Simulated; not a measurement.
# InGaSbAs: gaps of superlattices, part 2 of 3

How does the period move the gap in InGaSbAs, and do the levels of theory agree on it?

PBEsol, HSE06 and G0W0, plane waves, PAW. Known limits of the many-body steps: not at the basis limit; mesh may overstate the screening; no spin-orbit coupling; coarse k mesh.

So far. Step 3 (InGaSbAs, (InAs)1(GaSb)1 along [001]: HSE06): The gap stands +0.39 eV against PBEsol, and the conduction bottom moves to Γ. Step 4 (InGaSbAs, (InAs)2(GaSb)2 along [001]: PBEsol): At this level the bands touch or overlap.

The structure was built from a prototype and need not be the compound's stable phase.

In doubt: masses and optical values from hybrid runs of this build are listed as unsure, which bears on the screening that GW takes from such a start.

## 5. InGaSbAs, (InAs)2(GaSb)2 along [001]: HSE06

This step: DFT, HSE06, plane waves, PAW.

File input.yaml:

```yaml
crystal:
  lattice:
    - [4.3259193313, 0.0, 0.0]
    - [0.0, 4.3033681259, 0.0]
    - [0.0, 0.0, 12.2008234205]
  atoms:
    - { symbol: In, position: [0.0, 0.0, 0.0697794499] }
    - { symbol: As, position: [0.5, 0.0, 0.1933539563] }
    - { symbol: In, position: [0.5, 0.5, 0.3186567334] }
    - { symbol: As, position: [0.0, 0.5, 0.4433790413] }
    - { symbol: Ga, position: [0.0, 0.0, 0.5514563323] }
    - { symbol: Sb, position: [0.5, 0.0, 0.6760128866] }
    - { symbol: Ga, position: [0.5, 0.5, 0.8017937515] }
    - { symbol: Sb, position: [0.0, 0.5, 0.9253285199] }
kpoints:
  mp_grid: { grid: [4, 4, 2] }
hamiltonian:
  xc: hse06
scf:
  occupations: { method: fermi_dirac, width: 0.03 }
  n_extra_bands: 6
output:
  eigenvalues: true
```

On the command line:

```
> dft run input.yaml --threads 3 --pin off --max-ram 92160MiB --backend cuda --events-out ev --progress --plain --runs-dir out --devices 1 --max-vram 13GiB  # rebuilt from the run's record
```

Numbers of over 12 decimals in the logs are rounded to 6 here.

What it wrote:

```text
[...]
GPUs: using 1 of 1 available (devices: 1).
[...]
GPU FFT provider: cuFFT
GPU libraries: cuBLAS 13.8.2, cuFFT 12.4.0, cuSOLVER 12.3.4
Crystal: 8 atoms, lattice volume = 227.131 Å³
Basis set: ecut = 420 eV, 4401 PW (Γ)
Bands: 62, of which v1, the nominal top of the filled ones, is band 56 counted from 1 (55 counted from 0)
Symmetry: 4 space group operations
[...]
k-points: 18 of 32
[...]
Fermi energy:    7.660469 eV
[...]
--- Band table (eV; the first three rows and the last of 18) ---
  k-point 0: bands = [... 52 lower, 5.7141, 7.2678, 7.3080, 7.5137, 7.8072, 9.1067, 9.1448, 9.8146, ... 2 higher]
  k-point 1: bands = [... 52 lower, 6.3090, 6.4030, 6.8874, 7.2063, 8.9394, 9.0066, 9.5713, 9.7961, ... 2 higher]
  k-point 2: bands = [... 52 lower, 5.7949, 5.8709, 6.0900, 7.0153, 9.4843, 9.5842, 9.7240, 9.9959, ... 2 higher]
  k-point 17: bands = [... 52 lower, 4.3613, 4.3936, 4.4339, 4.5049, 10.0399, 10.0661, 10.1843, 10.2040, ... 2 higher]
[key lines of the parts left out:]
Free energy (F): -41464.371242 eV
```

Elapsed: 43 s, on 1 × NVIDIA H100 80GB HBM3 (shared by 6 runs) with 3 threads of AMD EPYC 7R13 (Zen 3), shared host; peak memory 1.7 GiB; 49 s of CPU time.

This step gave:

| Item | Value |
| --- | --- |
| gap | 0.2935 eV |
| valence top at | k = Γ |
| conduction bottom at | k = Γ |
| least direct gap | 0.2935 eV |

The gap stands +0.29 eV against PBEsol.

## 6. InGaSbAs, (InAs)3(GaSb)3 along [001]: PBEsol

This step: DFT, PBEsol, plane waves, PAW.

File input.yaml:

```yaml
crystal:
  lattice:
    - [4.3244176376, 0.0, 0.0]
    - [0.0, 4.3081066435, 0.0]
    - [0.0, 0.0, 18.2789629918]
  atoms:
    - { symbol: In, position: [0.0, 0.0, 0.0456762845] }
    - { symbol: As, position: [0.5, 0.0, 0.1282157335] }
    - { symbol: In, position: [0.5, 0.5, 0.2117598197] }
    - { symbol: As, position: [0.0, 0.5, 0.2943052575] }
    - { symbol: In, position: [0.0, 0.0, 0.3775476629] }
    - { symbol: As, position: [0.5, 0.0, 0.4609264676] }
    - { symbol: Ga, position: [0.5, 0.5, 0.5328379677] }
    - { symbol: Sb, position: [0.0, 0.5, 0.6160493881] }
    - { symbol: Ga, position: [0.0, 0.0, 0.6996675144] }
    - { symbol: Sb, position: [0.5, 0.0, 0.7829389936] }
    - { symbol: Ga, position: [0.5, 0.5, 0.8669398482] }
    - { symbol: Sb, position: [0.0, 0.5, 0.9494028476] }
kpoints:
  mp_grid: { grid: [6, 6, 2] }
  band_path:
    path:
      - [[0.0, 0.0, 0.0], [0.5, 0.0, 0.0], [0.5, 0.5, 0.0], [0.0, 0.5, 0.0], [0.0, 0.0, 0.0], [0.0, 0.0, 0.5], [0.5, 0.0, 0.5], [0.5, 0.5, 0.5], [0.0, 0.5, 0.5], [0.0, 0.0, 0.5]]
      - [[0.5, 0.0, 0.0], [0.5, 0.0, 0.5]]
      - [[0.0, 0.5, 0.0], [0.0, 0.5, 0.5]]
      - [[0.5, 0.5, 0.0], [0.5, 0.5, 0.5]]
    npoints: 10
hamiltonian:
  xc: pbesol
scf:
  occupations: { method: fermi_dirac, width: 0.02 }
  n_extra_bands: 8
output:
  eigenvalues: true
  write_density: true
  write_potential: true
  elf: true
  volumetric_format: npy
```

What it wrote:

```text
[...]
GPUs: using 1 of 1 available (devices: 1).
[...]
GPU FFT provider: cuFFT
GPU libraries: cuBLAS 13.8.2, cuFFT 12.4.0, cuSOLVER 12.3.4
Crystal: 12 atoms, lattice volume = 340.538 Å³
Basis set: ecut = 420 eV, 6657 PW (Γ)
Bands: 92, of which v1, the nominal top of the filled ones, is band 84 counted from 1 (83 counted from 0)
Symmetry: 4 space group operations
[...]
k-points: 32 of 72
[...]
--- Band table (eV; the first three rows and the last of 32) ---
  k-point 0: bands = [... 80 lower, 6.6566, 7.2507, 7.4987, 7.5543, 7.7112, 8.5967, 8.6543, 8.8881, ... 4 higher]
  k-point 1: bands = [... 80 lower, 6.9953, 7.0319, 7.3925, 7.6037, 8.4096, 8.5478, 8.6491, 8.7724, ... 4 higher]
  k-point 2: bands = [... 80 lower, 6.6502, 6.7010, 6.9654, 7.4405, 8.6749, 8.9094, 9.0630, 9.1205, ... 4 higher]
  k-point 31: bands = [... 80 lower, 4.9183, 4.9602, 4.9642, 4.9956, 9.1278, 9.1918, 9.2222, 9.2820, ... 4 higher]
[key lines of the parts left out:]
SCF converged after 8 iterations
Free energy (F): -61470.941807 eV
Fermi energy:    7.679131 eV
```

Wall time 14 s (1 × NVIDIA H100 80GB HBM3 (shared by 6 runs) with 3 threads); peak memory 1.4 GiB.

Numbers from this step:

* gap: -0.001629 eV
* valence top at: k = (0.050, 0.000, 0.000)
* conduction bottom at: k = (0.000, 0.000, 0.100)
* least direct gap: 0.05046 eV

At this level the bands touch or overlap.

The electronic bands at the labelled points (eV, zero at the top of the highest nominally filled band):

| point | band 81 | band 82 | band 83 | band 84 | band 85 | band 86 | band 87 | band 88 |
| --- | --- | --- | --- | --- | --- | --- | --- | --- |
| Γ | -1.05 | -0.45 | -0.21 | -0.15 | 0.01 | 0.89 | 0.95 | 1.18 |
| halfway | -0.96 | -0.96 | -0.94 | -0.19 | 0.63 | 0.89 | 1.31 | 1.60 |
| X | -1.37 | -1.17 | -1.16 | -0.56 | 0.53 | 0.95 | 1.10 | 1.28 |
| halfway | -2.05 | -2.00 | -1.90 | -1.84 | 1.66 | 1.76 | 1.84 | 1.90 |
| S | -2.65 | -2.64 | -2.55 | -2.55 | 1.09 | 1.13 | 1.18 | 1.24 |
| halfway | -2.01 | -2.01 | -1.91 | -1.89 | 1.70 | 1.77 | 1.84 | 1.91 |
| Y | -1.41 | -1.21 | -1.20 | -1.17 | 0.91 | 0.97 | 0.99 | 1.03 |
| halfway | -1.04 | -0.96 | -0.91 | -0.42 | 0.82 | 0.86 | 1.41 | 1.52 |
| Γ | -1.05 | -0.45 | -0.21 | -0.15 | 0.01 | 0.89 | 0.95 | 1.18 |
| halfway | -0.84 | -0.83 | -0.22 | -0.04 | 0.29 | 0.87 | 0.95 | 1.23 |
| Z | -0.71 | -0.67 | -0.31 | -0.10 | 0.71 | 0.84 | 0.95 | 1.07 |
| halfway | -1.02 | -0.94 | -0.81 | -0.22 | 0.60 | 1.13 | 1.35 | 1.55 |
| U | -1.22 | -1.17 | -1.16 | -0.56 | 0.14 | 0.60 | 1.32 | 1.72 |
| halfway | -2.16 | -1.99 | -1.90 | -1.89 | 1.54 | 1.57 | 1.83 | 1.86 |
| R | -2.79 | -2.74 | -2.74 | -2.71 | 1.42 | 1.49 | 1.52 | 1.58 |
| halfway | -2.15 | -2.15 | -1.93 | -1.91 | 1.57 | 1.61 | 1.82 | 1.82 |
| T | -1.22 | -1.21 | -1.20 | -1.17 | 0.33 | 0.44 | 1.68 | 1.70 |
| halfway | -1.04 | -0.90 | -0.77 | -0.49 | 0.75 | 1.16 | 1.45 | 1.52 |
| Z | -0.71 | -0.67 | -0.31 | -0.10 | 0.71 | 0.84 | 0.95 | 1.07 |
| jump to X | -1.37 | -1.17 | -1.16 | -0.56 | 0.53 | 0.95 | 1.10 | 1.28 |
| halfway | -1.37 | -1.17 | -1.16 | -0.56 | 0.31 | 0.78 | 1.16 | 1.62 |
| U | -1.22 | -1.17 | -1.16 | -0.56 | 0.14 | 0.60 | 1.32 | 1.72 |
| jump to Y | -1.41 | -1.21 | -1.20 | -1.17 | 0.91 | 0.97 | 0.99 | 1.03 |
| halfway | -1.41 | -1.21 | -1.20 | -1.17 | 0.53 | 0.62 | 1.38 | 1.42 |
| T | -1.22 | -1.21 | -1.20 | -1.17 | 0.33 | 0.44 | 1.68 | 1.70 |
| jump to S | -2.65 | -2.64 | -2.55 | -2.55 | 1.09 | 1.13 | 1.18 | 1.24 |

The cell holds 12 atoms: 3 In, 3 As, 3 Ga and 3 Sb. Cell: a = 4.324 Å, b = 4.308 Å, c = 18.279 Å, α = 90.0°, β = 90.0°, γ = 90.0°. It derives from InAs. Regions: InAs, 6 atoms (3 In and 3 As); GaSb, 6 atoms (3 Ga and 3 Sb). The structure's axis is c.

The structure was relaxed with PBEsol.

## 7. InGaSbAs, (InAs)3(GaSb)3 along [001]: G0W0

G0W0 replaces the xc potential by the self-energy, built once from these orbitals. Only a window of levels is corrected, while the sums run over the empty bands that the input names.

This step: G0W0 on HSE06, plane waves, PAW.

File input.yaml:

```yaml
crystal:
  lattice:
    - [4.3244176376, 0.0, 0.0]
    - [0.0, 4.3081066435, 0.0]
    - [0.0, 0.0, 18.2789629918]
  atoms:
    - { symbol: In, position: [0.0, 0.0, 0.0456762845] }
    - { symbol: As, position: [0.5, 0.0, 0.1282157335] }
    - { symbol: In, position: [0.5, 0.5, 0.2117598197] }
    - { symbol: As, position: [0.0, 0.5, 0.2943052575] }
    - { symbol: In, position: [0.0, 0.0, 0.3775476629] }
    - { symbol: As, position: [0.5, 0.0, 0.4609264676] }
    - { symbol: Ga, position: [0.5, 0.5, 0.5328379677] }
    - { symbol: Sb, position: [0.0, 0.5, 0.6160493881] }
    - { symbol: Ga, position: [0.0, 0.0, 0.6996675144] }
    - { symbol: Sb, position: [0.5, 0.0, 0.7829389936] }
    - { symbol: Ga, position: [0.5, 0.5, 0.8669398482] }
    - { symbol: Sb, position: [0.0, 0.5, 0.9494028476] }
kpoints:
  mp_grid: { grid: [4, 4, 2] }
hamiltonian:
  xc: hse06
scf:
  occupations: { method: fixed }
gw:
  n_empty_bands: 595
  ecut_chi: 84
  qp_bands: [v4, c4]
  qp_kpoints: band_edges
  screening: { model: contour_deformation }
```

What it wrote:

```text
GPUs: using 1 of 1 available (devices: 1).
[...]
davidson cushion auto → on  (no smearing: the cushion is to keep the highest requested band from converging to the state above it; pin scf.eigensolver.cushion to override)
[...]
GPU FFT provider: cuFFT
GPU libraries: cuBLAS 13.8.2, cuFFT 12.4.0, cuSOLVER 12.3.4
Crystal: 12 atoms, lattice volume = 340.538 Å³
Basis set: ecut = 420 eV, 6657 PW (Γ)
[...]
0    87      9.0811    -7.3730    -3.5239   -10.8071  0.7619     8.9920     8.9913  root
     0    88      9.3109    -6.5128    -3.5427    -9.9087  0.7685     9.1656     9.1642  root
[...]
17    85      9.5730    -7.7532    -3.4980   -11.1735  0.7630     9.4957     9.4952  root
    17    86      9.6387    -7.5389    -3.5044   -10.9640  0.7623     9.5598     9.5593  root
    17    87      9.6427    -6.4807    -3.5324    -9.8473  0.7686     9.4786     9.4769  root
    17    88      9.7086    -6.3397    -3.5384    -9.7102  0.7691     9.5424     9.5407  root
[key lines of the parts left out:]
Free energy (F): -62196.646234 eV
Fermi energy:    7.522587 eV
```

Wall time 4.6 min (1 × NVIDIA H100 80GB HBM3 (shared by 6 runs) with 3 threads); peak memory 5.2 GiB.

This step gave:

```
bands summed                                 : 679
RPA ε∞ on this mesh (eigenvalues)            : 35.75, 44.31, 109.1
plane waves in the screening matrix          : 595
G0W0 gap on the mesh                         : 0.5106 eV
k of the valence top                         : 0, 0, 0
k of the conduction bottom                   : 0, 0, 0
starting gap on the mesh                     : 0.3228 eV
least direct G0W0 gap on the computed points : 0.5106 eV
```

The gap on the mesh goes from 0.32 eV to 0.51 eV, a correction of +0.19 eV. Between the two edge states, bare exchange in place of the xc potential would open the gap by 4.21 eV, and correlation takes back 4.03 eV.

## 8. InGaSbAs, (InAs)3(GaSb)3 along [001]: HSE06

This step: DFT, HSE06, plane waves, PAW.

Changes to input.yaml since step 7:

```diff
@@ -23,8 +23,9 @@
 scf:
-  occupations: { method: fixed }
-gw:
-  n_empty_bands: 595
-  ecut_chi: 84
-  qp_bands: [v4, c4]
-  qp_kpoints: band_edges
-  screening: { model: contour_deformation }
+  occupations: { method: fermi_dirac, width: 0.03 }
+  n_extra_bands: 8
+output:
+  eigenvalues: true
+  write_density: true
+  write_potential: true
+  elf: true
+  volumetric_format: npy
```

What it wrote:

```text
[...]
GPUs: using 1 of 1 available (devices: 1).
[...]
GPU FFT provider: cuFFT
GPU libraries: cuBLAS 13.8.2, cuFFT 12.4.0, cuSOLVER 12.3.4
Crystal: 12 atoms, lattice volume = 340.538 Å³
Basis set: ecut = 420 eV, 6657 PW (Γ)
Bands: 92, of which v1, the nominal top of the filled ones, is band 84 counted from 1 (83 counted from 0)
Symmetry: 4 space group operations
[...]
k-points: 18 of 32
[...]
Fermi energy:    7.684547 eV
[...]
--- Band table (eV; the first three rows and the last of 18) ---
  k-point 0: bands = [... 80 lower, 6.3872, 7.2879, 7.3367, 7.5227, 7.8453, 9.0118, 9.0812, 9.3109, ... 4 higher]
  k-point 1: bands = [... 80 lower, 6.7282, 6.7671, 7.1785, 7.4211, 8.8205, 8.9329, 9.0302, 9.2286, ... 4 higher]
  k-point 2: bands = [... 80 lower, 6.3856, 6.5063, 6.5805, 7.0466, 9.0144, 9.0576, 9.5676, 9.7790, ... 4 higher]
  k-point 17: bands = [... 80 lower, 4.5131, 4.5330, 4.5583, 4.6134, 9.5730, 9.6386, 9.6427, 9.7086, ... 4 higher]
[key lines of the parts left out:]
Free energy (F): -62196.646252 eV
```

Wall time 54 s (1 × NVIDIA H100 80GB HBM3 (shared by 6 runs) with 3 threads); peak memory 2.3 GiB.

Numbers from this step:

* gap: 0.3226 eV
* valence top at: k = Γ
* conduction bottom at: k = Γ
* least direct gap: 0.3226 eV

The gap stands +0.32 eV against PBEsol.

## 9. InGaSbAs, (InAs)4(GaSb)4 along [001]: PBEsol

This step: DFT, PBEsol, plane waves, PAW.

File input.yaml:

```yaml
crystal:
  lattice:
    - [4.3242843625, 0.0, 0.0]
    - [0.0, 4.311558158, 0.0]
    - [0.0, 0.0, 24.3508292488]
  atoms:
    - { symbol: In, position: [0.0, 0.0, 0.0336366877] }
    - { symbol: As, position: [0.5, 0.0, 0.0956110235] }
    - { symbol: In, position: [0.5, 0.5, 0.1582505187] }
    - { symbol: As, position: [0.0, 0.5, 0.2202175609] }
    - { symbol: In, position: [0.0, 0.0, 0.2826697425] }
    - { symbol: As, position: [0.5, 0.0, 0.3447045049] }
    - { symbol: In, position: [0.5, 0.5, 0.4070319625] }
    - { symbol: As, position: [0.0, 0.5, 0.469649297] }
    - { symbol: Ga, position: [0.0, 0.0, 0.5235295982] }
    - { symbol: Sb, position: [0.5, 0.0, 0.5860242242] }
    - { symbol: Ga, position: [0.5, 0.5, 0.6486489668] }
    - { symbol: Sb, position: [0.0, 0.5, 0.7112173483] }
    - { symbol: Ga, position: [0.0, 0.0, 0.7740534395] }
    - { symbol: Sb, position: [0.5, 0.0, 0.8365281804] }
    - { symbol: Ga, position: [0.5, 0.5, 0.8995411687] }
    - { symbol: Sb, position: [0.0, 0.5, 0.9614606755] }
kpoints:
  mp_grid: { grid: [6, 6, 2] }
  band_path:
    path:
      - [[0.0, 0.0, 0.0], [0.5, 0.0, 0.0], [0.5, 0.5, 0.0], [0.0, 0.5, 0.0], [0.0, 0.0, 0.0], [0.0, 0.0, 0.5], [0.5, 0.0, 0.5], [0.5, 0.5, 0.5], [0.0, 0.5, 0.5], [0.0, 0.0, 0.5]]
      - [[0.5, 0.0, 0.0], [0.5, 0.0, 0.5]]
      - [[0.0, 0.5, 0.0], [0.0, 0.5, 0.5]]
      - [[0.5, 0.5, 0.0], [0.5, 0.5, 0.5]]
    npoints: 10
hamiltonian:
  xc: pbesol
scf:
  occupations: { method: fermi_dirac, width: 0.02 }
  n_extra_bands: 9
output:
  eigenvalues: true
  write_density: true
  write_potential: true
  elf: true
  volumetric_format: npy
```

What it wrote:

```text
[...]
GPUs: using 1 of 1 available (devices: 1).
[...]
GPU FFT provider: cuFFT
GPU libraries: cuBLAS 13.8.2, cuFFT 12.4.0, cuSOLVER 12.3.4
Crystal: 16 atoms, lattice volume = 454.007 Å³
Basis set: ecut = 420 eV, 8817 PW (Γ)
Bands: 121, of which v1, the nominal top of the filled ones, is band 112 counted from 1 (111 counted from 0)
Symmetry: 4 space group operations
[...]
k-points: 32 of 72
[...]
--- Band table (eV; the first three rows and the last of 32) ---
  k-point 0: bands = [... 108 lower, 6.9832, 7.2750, 7.5038, 7.5722, 7.7115, 8.5494, 8.6015, 8.7461, ... 5 higher]
  k-point 1: bands = [... 108 lower, 7.1745, 7.1837, 7.5022, 7.6693, 8.2387, 8.3382, 8.5517, 8.7013, ... 5 higher]
  k-point 2: bands = [... 108 lower, 6.9264, 7.0318, 7.1338, 7.4588, 8.5624, 8.7058, 8.8824, 8.9387, ... 5 higher]
  k-point 31: bands = [... 108 lower, 5.0134, 5.0336, 5.0375, 5.0533, 8.9265, 8.9768, 9.0329, 9.1022, ... 5 higher]
[key lines of the parts left out:]
SCF converged after 8 iterations
Free energy (F): -81961.293619 eV
Fermi energy:    7.694848 eV
```

It took 10 s on 1 × NVIDIA H100 80GB HBM3 (shared by 6 runs) with 3 threads; peak memory 1.7 GiB.

This step gave:

```yaml
gap: -6.46e-4 eV
valence_top_at: k = (0.050, 0.000, 0.000)
conduction_bottom_at: k = (0.000, 0.000, 0.150)
least_direct_gap: 0.01164 eV
```

At this level the bands touch or overlap.

The cell holds 16 atoms: 4 In, 4 As, 4 Ga and 4 Sb. Cell: a = 4.324 Å, b = 4.312 Å, c = 24.351 Å, α = 90.0°, β = 90.0°, γ = 90.0°. It derives from InAs. Regions: InAs, 8 atoms (4 In and 4 As); GaSb, 8 atoms (4 Ga and 4 Sb). The structure's axis is c.

The structure was relaxed with PBEsol.

## 10. InGaSbAs, (InAs)4(GaSb)4 along [001]: G0W0

This step: G0W0 on HSE06, plane waves, PAW.

Changes to input.yaml since step 9:

```diff
@@ -23,20 +23,12 @@
 kpoints:
-  mp_grid: { grid: [6, 6, 2] }
-  band_path:
-    path:
-      - [[0.0, 0.0, 0.0], [0.5, 0.0, 0.0], [0.5, 0.5, 0.0], [0.0, 0.5, 0.0], [0.0, 0.0, 0.0], [0.0, 0.0, 0.5], [0.5, 0.0, 0.5], [0.5, 0.5, 0.5], [0.0, 0.5, 0.5], [0.0, 0.0, 0.5]]
-      - [[0.5, 0.0, 0.0], [0.5, 0.0, 0.5]]
-      - [[0.0, 0.5, 0.0], [0.0, 0.5, 0.5]]
-      - [[0.5, 0.5, 0.0], [0.5, 0.5, 0.5]]
-    npoints: 10
+  mp_grid: { grid: [4, 4, 2] }
 hamiltonian:
-  xc: pbesol
+  xc: hse06
 scf:
-  occupations: { method: fermi_dirac, width: 0.02 }
-  n_extra_bands: 9
-output:
-  eigenvalues: true
-  write_density: true
-  write_potential: true
-  elf: true
-  volumetric_format: npy
+  occupations: { method: fixed }
+gw:
+  n_empty_bands: 793
+  ecut_chi: 84
+  qp_bands: [v4, c4]
+  qp_kpoints: band_edges
+  screening: { model: contour_deformation }
```

What it wrote:

```text
GPUs: using 1 of 1 available (devices: 1).
[...]
GPU FFT provider: cuFFT
GPU libraries: cuBLAS 13.8.2, cuFFT 12.4.0, cuSOLVER 12.3.4
Crystal: 16 atoms, lattice volume = 454.007 Å³
Basis set: ecut = 420 eV, 8817 PW (Γ)
Bands: 135, of which v1, the nominal top of the filled ones, is band 112 counted from 1 (111 counted from 0)
Symmetry: 4 space group operations
[...]
k-points: 18 of 32
[...]
0   115      9.0201    -7.5076    -3.4772   -10.9132  0.7688     8.9489     8.9485  root
     0   116      9.1684    -7.1970    -3.4627   -10.5727  0.7724     9.0819     9.0814  root
[...]
17   113      9.3594    -7.6495    -3.4136   -10.9939  0.7728     9.2905     9.2901  root
    17   114      9.4133    -7.5607    -3.4294   -10.9202  0.7724     9.3438     9.3434  root
    17   115      9.4484    -6.4004    -3.4674    -9.7125  0.7793     9.2945     9.2931  root
    17   116      9.5125    -6.4002    -3.4919    -9.7381  0.7790     9.3598     9.3584  root
[key lines of the parts left out:]
Free energy (F): -82928.905338 eV
Fermi energy:    7.528710 eV
```

The job ended after 18 min (1 × NVIDIA H100 80GB HBM3 (shared by 6 runs) with 3 threads; peak memory 10 GiB; 27 min of CPU time).

This step gave:

```
bands summed                                 : 905
RPA ε∞ on this mesh (eigenvalues)            : 29.72, 37.56, 78.08
plane waves in the screening matrix          : 817
G0W0 gap on the mesh                         : 0.5376 eV
k of the valence top                         : 0, 0, 0
k of the conduction bottom                   : 0, 0, 0
starting gap on the mesh                     : 0.3288 eV
least direct G0W0 gap on the computed points : 0.5376 eV
```

The gap on the mesh goes from 0.33 eV to 0.54 eV, a correction of +0.21 eV. Between the two edge states, bare exchange in place of the xc potential would open the gap by 3.97 eV, and correlation takes back 3.76 eV.

(Part 2 of 3 ends here.)

[Paths, hosts, dates, memory and timing lines, banners, echoed tables and standing remarks are left out of the program output.]

[Logs are printed without paths, hosts, clocks, repeated set-up lines and the standing remarks that a program may print on its own settings, such as how far it seeks lower states.]

[Runs of the session that timed out or met a known fault of the program may be left out.]

[Cells called generated may have been cut or substituted from an entry of the Crystallography Open Database or the Materials Project.]

[Hosts, paths, dates, database ids (printed as entryN), source tags and the programs' standing remarks are cut or masked in the printed files.]
